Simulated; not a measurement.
```cif
data_crco4
_symmetry_space_group_name_H-M 'P 1'
_symmetry_Int_Tables_number 1
_cell_length_a 5.0200
_cell_length_b 2.5100
_cell_length_c 25.1424
_cell_angle_alpha 90.000
_cell_angle_beta 90.000
_cell_angle_gamma 60.000
_cell_volume 274.36
loop_
_atom_site_label
_atom_site_type_symbol
_atom_site_fract_x
_atom_site_fract_y
_atom_site_fract_z
_atom_site_occupancy
Co1 Co 0.00000 0.00000 0.33807 1
Co2 Co 0.50000 0.00000 0.33807 1
Co3 Co 0.33333 0.66667 0.41904 1
Co4 Co 0.83333 0.66667 0.41904 1
Co5 Co 0.99954 0.00074 0.49865 1
Co6 Co 0.49954 0.00074 0.49865 1
Co7 Co 0.33312 0.66711 0.57966 1
Co8 Co 0.83312 0.66711 0.57966 1
Cr9 Cr 0.99982 0.00042 0.65667 1
Cr10 Cr 0.49982 0.00042 0.65667 1
_calc_subject 'Simulated STM of Cr monolayer on Co(0001), started ferromagnetic'
_calc_method 'plane-wave DFT, PBE, built-in PAW; Tersoff-Hamann images (and 3 further levels or steps)'
_calc_program 'unnamed code'
_calc_settings_of_one_run 'cutoff 420 eV, 18×30×1 k-mesh, Fermi-Dirac occupations, smearing width 0.05 eV, collinear spin, surface Cr monolayer on Co(0001), started ferromagnetic, biases (-0.3, -1, -2, 0.3, 1, 2) V, heights (3, 4.5) Å, PAW set soft 2, starting moments 1.7 1.7 1.7 1.7 1.7 1.7 1.7 1.7 3 3 μB'
_calc_cost '6 runs, 1.5 h in all on 4 threads of Arm Neoverse V1, shared host (the runs of this entry)'
_calc_notes 'The run is spin-polarised, with a total moment of 11.07 μB a cell (absolute 13.56). The program’s warnings: moment headroom below auto, seeded moment not kept and xc potential rough in thin density. The in-plane cell was held at the value typed in, not relaxed.'
_calc_work_function '5.29 eV'
_calc_filled_states_sample_bias_minus_0p3_v_setpoint_the_mean_density_at_3_a 'corrugation 0.0041 Å, too flat to name a site'
_calc_filled_states_sample_bias_minus_0p3_v_setpoint_the_mean_density_at_4p5_a 'corrugation 6.1e-4 Å, too flat to name a site'
_calc_filled_states_sample_bias_minus_1_v_setpoint_the_mean_density_at_3_a 'corrugation 0.024 Å, highest over Co'
_calc_filled_states_sample_bias_minus_1_v_setpoint_the_mean_density_at_4p5_a 'corrugation 0.0027 Å, too flat to name a site'
_calc_filled_states_sample_bias_minus_2_v_setpoint_the_mean_density_at_3_a 'corrugation 0.030 Å, highest over Co'
_calc_filled_states_sample_bias_minus_2_v_setpoint_the_mean_density_at_4p5_a 'corrugation 0.0033 Å, too flat to name a site'
_calc_empty_states_sample_bias_plus_0p3_v_setpoint_the_mean_density_at_3_a 'corrugation 0.018 Å, highest over Cr'
_calc_empty_states_sample_bias_plus_0p3_v_setpoint_the_mean_density_at_4p5_a 'corrugation 0.0018 Å, too flat to name a site'
_calc_empty_states_sample_bias_plus_1_v_setpoint_the_mean_density_at_3_a 'corrugation 0.049 Å, highest over Cr'
_calc_empty_states_sample_bias_plus_1_v_setpoint_the_mean_density_at_4p5_a 'corrugation 0.0071 Å, too flat to name a site'
_calc_empty_states_sample_bias_plus_2_v_setpoint_the_mean_density_at_3_a 'corrugation 0.065 Å, highest over Cr'
_calc_empty_states_sample_bias_plus_2_v_setpoint_the_mean_density_at_4p5_a 'corrugation 0.0096 Å, too flat to name a site'
```

[Logs are printed without paths, hosts, clocks, repeated set-up lines and the standing remarks that a program may print on its own settings, such as how far it seeks lower states.]

[Hosts, paths, dates, database ids (printed as entryN), source tags and the programs' standing remarks are cut or masked in the printed files.]
